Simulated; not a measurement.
## SnSe2 monolayer (1T): energy less the reference against strain, fitted and tested on a withheld row

System: SnSe2 monolayer (1T), 1 Sn and 2 Se in the cell. From the study “SnSe2 monolayer (1T) under biaxial strain in the plane of the sheet”.

Method: DFT PBE, scalar-relativistic, plane waves, PAW; PAW set soft_1. Settings shared by all rows: cutoff 420 eV. Spin-orbit coupling is left out, which can matter for the heavy elements here. The starting cell was built on a prototype and not taken from a measurement. Only the zone centre was solved, so an instability at another wavevector cannot show here.

Energies are extrapolated to zero smearing, and E0 is that at rest; the cell is clamped and the atoms are relaxed.

Results; the value marked ? is withheld:

```tsv
strain (%)	energy less the reference (meV/atom)
-3	19.38
-2	?
-1	2.04
0	0.00
1	1.93
2	7.52
3	16.47
4	28.50
5	43.33
```

Q: Choose a law, fit it, and give the withheld energy less the reference (strain = -2 %).

**Law.** Counted from rest, the energy starts with the square of the strain, and a cubic term holds the first anharmonic part. In symbols, E = c2 x² + c3 x³, x in %, with energy less the reference in meV/atom.

**Fit.** Least squares on 7 rows gives c2 = 1.9931 and c3 = -0.052313.

```tsv
strain (%)	computed	fit	computed − fit
-3	19.38	19.350	0.030
-1	2.04	2.045	-0.005
1	1.93	1.941	-0.011
2	7.52	7.554	-0.034
3	16.47	16.525	-0.055
4	28.50	28.542	-0.042
5	43.33	43.288	0.042
```

The cubic term is negative, so stretching costs less than compression of the same size.

**Prediction.** At strain = -2 % the law predicts 8.391 meV/atom. The computed value is 8.38 meV/atom, 0.011 below the prediction. The row lies between fitted rows, so this is an interpolation. The miss is smaller than the rms residual of the fit, 0.035.

Wall times in the study that this comes from, which may hold more runs than are used here (PBE, SnSe2, 3 atoms, cutoff 420 eV), all on 4 threads of Arm Neoverse V2, shared host:

| run | k-mesh | runs | wall time |
| --- | --- | --- | --- |
| cell relaxation | 6×6×1 | 1 | 9.1 s |
| cell relaxation | 9×9×1 | 2 | 12 to 13 s each |
| DFPT phonons | 9×9×1 | 9 | 45 to 54 s each |
| relaxation of atoms | 9×9×1 | 8 | 8.1 to 12 s each |

[Logs are printed without paths, hosts, clocks, repeated set-up lines and the standing remarks that a program may print on its own settings, such as how far it seeks lower states.]

[Hosts, paths, dates, database ids (printed as entryN), source tags and the programs' standing remarks are cut or masked in the printed files.]
